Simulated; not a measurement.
Records of electronic-structure calculations.

```
A hypothetical structure for Cs3Ta
1.0
     6.75749    0.00000    0.00000
     0.00000    8.54323    0.00000
     0.00000    0.00000    7.36945
Ta Cs
2 6
Direct
  0.50000 0.50000 0.33051
  0.00000 0.00000 0.66949
  0.00000 0.50000 0.63000
  0.50000 0.00000 0.37000
  0.50000 0.25404 0.82566
  0.50000 0.74596 0.82566
  0.00000 0.75404 0.17434
  0.00000 0.24596 0.17434
# method: DFT, PBE, plane-wave PAW, files of the set soft_1, scalar-relativistic, no spin, cell and ions relaxed at zero pressure; PAW set soft_1
# program: unnamed code
# settings: cutoff 420 eV, 4×3×4 k-mesh, Fermi-Dirac occupations, smearing width 0.05 eV, PAW set soft 1
# cost: 1 run, 36 s in all on 4 threads of AMD EPYC 7B13 (Zen 3), shared host (the runs of this entry)
# notes: Spin-orbit coupling is left out, which can matter for elements this heavy. The runs have no spin, and magnetism wasn’t tested.
# space group, relaxed: Pmmn
# conventional cell: a = 6.757, b = 8.543, c = 7.369 Å; α = 90.0°, β = 90.0°, γ = 90.0°
# volume per atom: 53.18 Å³ (guess 65.20)
```

[Logs are printed without paths, hosts, clocks, repeated set-up lines and the standing remarks that a program may print on its own settings, such as how far it seeks lower states.]

[Hosts, paths, dates, database ids (printed as entryN), source tags and the programs' standing remarks are cut or masked in the printed files.]
